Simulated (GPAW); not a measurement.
# TePb (honeycomb monolayer): G0W0 on several meshes in GPAW

Aim: the GW shift of TePb (honeycomb monolayer) against the k mesh.

Main program and level: GPAW 26.7.0; PBE and many-body steps on it, plane waves.

Report form: the programs' logs are mostly left out.

**1. Starting point**

The cell holds 2 atoms: 1 Pb and 1 Te. Cell: a = 4.337 Å, b = 4.337 Å, c = 11.400 Å, α = 90.0°, β = 90.0°, γ = 120.0°. Vacuum lies along c.

As a file:

```xyz
2
Lattice="4.3370 0.0000 0.0000 -2.1685 3.7560 0.0000 0.0000 0.0000 11.4000" Properties=species:S:1:pos:R:3
Pb    0.0000    2.5040    4.8614
Te    2.1685    1.2520    6.5381
```

The structure was relaxed with PBE. The runs that relaxed it are not among those shown. Spin-orbit coupling is left out unless a step names it.

**2. Empty states on the mesh, 6×6×1 mesh, 311 bands**

This step: GPAW 26.7.0; DFT, PBE, plane waves, PAW.

The sums over transitions need many empty states on a uniform mesh; this step solves for them.

run.py reads:

```python
import json
import numpy as np
from gpaw.mpi import world
from gpaw import GPAW

calc = GPAW('gs.gpw').fixed_density(kpts={'size': (6, 6, 1), 'gamma': True},
    parallel={'domain': 1, 'band': 1},
    txt='nscf.txt')
calc.diagonalize_full_hamiltonian(nbands=311)
calc.write('full.gpw', mode='all')
res = {}
kpts = calc.get_ibz_k_points()
res['kpts'] = kpts
res['eigenvalues'] = [calc.get_eigenvalues(kpt=k) for k in range(len(kpts))]
res['n_electrons'] = calc.get_number_of_electrons()

if world.rank == 0:
    with open('result.json', 'w') as f:
        json.dump(res, f, default=lambda x: x.tolist())
```

Run with:

```bash
$ mpirun -n 7 gpaw python run.py
```

Wall time 54 s (7 MPI ranks of Intel Xeon Platinum 8259CL at 2.50GHz (Skylake/Cascade Lake), shared host); peak memory 8.3 GiB; 6.3 min of CPU time.

Numbers from this step:

* gap: 1.687 eV
* k of the valence top: 0, 0, 0
* k of the conduction bottom: 0, 0, 0
* least direct gap: 1.687 eV
* k points computed: 7
* lowest point of the top converged band, above the valence top: 77.3207 eV

On this mesh the gap is 1.687 eV.

**3. 6×6×1**

G0W0 replaces the xc potential by the self-energy, built once from these orbitals. Only a window of levels is corrected, while the sums run over the empty bands that the input names.

This step: G0W0 on PBE, plane waves, PAW.

run.py reads:

```python
import json
import numpy as np
from gpaw.mpi import world
from gpaw.response.g0w0 import G0W0

gw = G0W0('full.gpw',
    filename='gw',
    kpts=[0],
    bands=(8, 12),
    ecut=24,
    nbands=49,
    truncation='2D',
    integrate_gamma='sphere',
    q0_correction=True,
    frequencies={'type': 'nonlinear', 'domega0': 0.15, 'omega2': 15.0},
    eta=0.1,
    nblocksmax=True)
gw.calculate()
res = {mode: {k: v for k, v in r.items() if k != 'sigma_eskwn'}
       for mode, r in gw.all_results.items()}

if world.rank == 0:
    with open('result.json', 'w') as f:
        json.dump(res, f, default=lambda x: x.tolist())
```

Run with:

```bash
$ mpirun -n 8 gpaw python run.py
```

Run time: 22 s. Hardware: 8 MPI ranks; peak memory 2.5 GiB; 2.8 min of CPU time.

Numbers from this step:

```
G0W0 gap on the points computed              : 2.562 eV
least direct G0W0 gap on the computed points : 2.562 eV
Z at the valence top                         : 0.7404
Z at the conduction bottom                   : 0.7587
starting gap on the mesh                     : 1.687 eV
k of the valence top                         : 0, 0, 0
k of the conduction bottom                   : 0, 0, 0
```

The gap on the mesh goes from 1.69 eV to 2.56 eV, a correction of +0.88 eV.

**4. Empty states on the mesh, 9×9×1 mesh, 59 bands**

This step: DFT, PBE, plane waves, PAW.

run.py reads:

```python
import json
import numpy as np
from gpaw.mpi import world
from gpaw import GPAW

calc = GPAW('gs.gpw').fixed_density(kpts={'size': (9, 9, 1), 'gamma': True},
    nbands=68,
    convergence={'bands': 59},
    txt='nscf.txt')
calc.write('full.gpw', mode='all')
res = {}
kpts = calc.get_ibz_k_points()
res['kpts'] = kpts
res['eigenvalues'] = [calc.get_eigenvalues(kpt=k) for k in range(len(kpts))]
res['n_electrons'] = calc.get_number_of_electrons()

if world.rank == 0:
    with open('result.json', 'w') as f:
        json.dump(res, f, default=lambda x: x.tolist())
```

Run with:

```bash
$ mpirun -n 8 gpaw python run.py
```

The job ended after 17 s (8 MPI ranks; peak memory 1.5 GiB).

Numbers from this step:

| Item | Value |
| --- | --- |
| gap | 1.687 eV |
| k of the valence top | 0, 0, 0 |
| k of the conduction bottom | 0, 0, 0 |
| least direct gap | 1.687 eV |
| k points computed | 12 |
| lowest point of the top converged band, above the valence top | 23.66 eV |

On this mesh the gap is 1.687 eV.

**5. 9×9×1**

This step: G0W0 on PBE, plane waves, PAW.

run.py reads:

```python
import json
import numpy as np
from gpaw.mpi import world
from gpaw.response.g0w0 import G0W0

gw = G0W0('full.gpw',
    filename='gw',
    kpts=[0],
    bands=(8, 12),
    ecut=24,
    nbands=49,
    truncation='2D',
    integrate_gamma='sphere',
    q0_correction=True,
    frequencies={'type': 'nonlinear', 'domega0': 0.15, 'omega2': 15.0},
    eta=0.1,
    nblocksmax=True)
gw.calculate()
res = {mode: {k: v for k, v in r.items() if k != 'sigma_eskwn'}
       for mode, r in gw.all_results.items()}

if world.rank == 0:
    with open('result.json', 'w') as f:
        json.dump(res, f, default=lambda x: x.tolist())
```

Run with:

```bash
$ mpirun -n 8 gpaw python run.py
```

The job ended after 52 s (8 MPI ranks; peak memory 3.1 GiB; 6.9 min of CPU time).

Numbers from this step:

| Property | Result |
| --- | --- |
| G0W0 gap on the points computed | 2.548 eV |
| least direct G0W0 gap on the computed points | 2.548 eV |
| Z at the valence top | 0.7415 |
| Z at the conduction bottom | 0.7689 |
| starting gap on the mesh | 1.687 eV |
| k of the valence top | 0, 0, 0 |
| k of the conduction bottom | 0, 0, 0 |

Against G0W0 in GPAW (6×6×1 mesh, 49 bands, screening to 24 eV, full frequency, Hilbert transform), the gap moves by −0.014 eV.

**6. Side by side**

Times are wall times on 8 MPI ranks of Intel Xeon Platinum 8259CL at 2.50GHz (Skylake/Cascade Lake), shared host, good to a factor of about two.

| run | mesh | bands | screening cutoff (eV) | DFT gap (eV) | gap on the mesh (eV) | direct (eV) | time |
| --- | --- | --- | --- | --- | --- | --- | --- |
| 6×6×1 | 6×6×1 | 49 | 24 | 1.687 | 2.562 | 2.562 | 22 s |
| 9×9×1 | 9×9×1 | 49 | 24 | 1.687 | 2.548 | 2.548 | 52 s |

**7. Results**

- 6×6×1: 2.562 eV
- 9×9×1: 2.548 eV
- known limits: not at the basis limit; no spin-orbit coupling

9×9×1: −0.014 eV against 6×6×1. Bands and cutoff are finite, so the gap is not at the basis limit. The miss can reach some tenths of an eV and take either sign; the mesh is an error of its own. These stock PAW sets were not made for GW; the filled d or f shell of Te lies in the frozen core, which bears on start and correction. In the G0W0 runs levels were corrected at 1 k point alone, so a gap called «on the mesh» is the least over those, and an edge elsewhere would be missed. Mesh or cutoff lie under what a gap needs, so these runs test behaviour and cost; their gaps are not to be quoted. Where an edge is built on 6p states of lead, bismuth or thallium, scalar-relativistic gaps usually stand too wide, by a few tenths to over one eV. The many-body steps are scalar-relativistic: spin-orbit coupling is not in them.

[Paths, hosts, dates, memory and timing lines, banners, echoed tables and standing remarks are left out of the program output.]

[Logs are printed without paths, hosts, clocks, repeated set-up lines and the standing remarks that a program may print on its own settings, such as how far it seeks lower states.]

[Runs of the session that timed out or met a known fault of the program may be left out.]

[Hosts, paths, dates, database ids (printed as entryN), source tags and the programs' standing remarks are cut or masked in the printed files.]
